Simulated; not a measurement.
# Calculated records

### Lattice dynamics of (AlP)2(GaAs)1 [001] superlattice, started as zinc blende

It takes space group Imm2 (No. 44, orthorhombic). Conventional cell: a = 3.912 Å, b = 3.912 Å, c = 16.570 Å, α = 90.00°, β = 90.00°, γ = 90.00°. Al has 2 P at 2.38 Å and 2 As at 2.43 Å nearest. Nearest to Al lie 4 P at 2.37 to 2.38 Å. Nearest to As lie 2 Ga at 2.43 Å and 2 Al at 2.43 Å. Nearest to Ga lie 2 P at 2.37 Å and 2 As at 2.43 Å. P has 4 Al at 2.38 Å nearest. Nearest to P lie 2 Ga at 2.37 Å and 2 Al at 2.37 Å. Farther neighbours are not listed.

```
method                                                  : DFT PBEsol, scalar-relativistic, plane waves, PAW
program                                                 : unnamed code
settings of one run                                     : cutoff 420 eV, 8×8×8 k-mesh, fixed occupations
cost                                                    : 4 runs, 29 min in all on 8 threads of Arm Neoverse V2, shared host (the runs of this entry)
notes                                                   : The structure was built from a prototype and need not be the compound’s stable phase. The program’s warnings: field response mesh resolution and symmetry narrowed by fft grid. With the field response the log warns that the k mesh is coarse for the force constants too, so the frequencies may not be converged. The starting cell was built on a prototype and not taken from a measurement, so the phase need not exist. With the macroscopic field of the longitudinal modes the top of the zone-centre spectrum lies at 461 cm⁻¹, against 430 cm⁻¹ without it. [rest of the remark cut]
space group after relaxation (within 0.01 Å)            : Imm2
volume per atom                                         : 21.1 Å³
gap on the k-mesh                                       : 1.33 eV
highest optical mode at the zone centre (no LO-TO term) : 430 cm⁻¹
top of the zone-centre spectrum with the field          : 461 cm⁻¹
lowest optical zone-centre mode                         : 89.8 cm⁻¹
mean high-frequency dielectric constant                 : 9.55
mean static dielectric constant                         : 11.7
largest Born charge (third of the trace)                : -2.37 e
imaginary modes at Γ (the only wavevector solved)       : none
```

The structure is stable against zone-centre distortions, since no mode there is imaginary; other wavevectors were not solved, so zone-boundary instabilities are untested. Without the field, the optical modes at Γ span 90 to 430 cm⁻¹.

[Logs are printed without paths, hosts, clocks, repeated set-up lines and the standing remarks that a program may print on its own settings, such as how far it seeks lower states.]

[Hosts, paths, dates, database ids (printed as entryN), source tags and the programs' standing remarks are cut or masked in the printed files.]
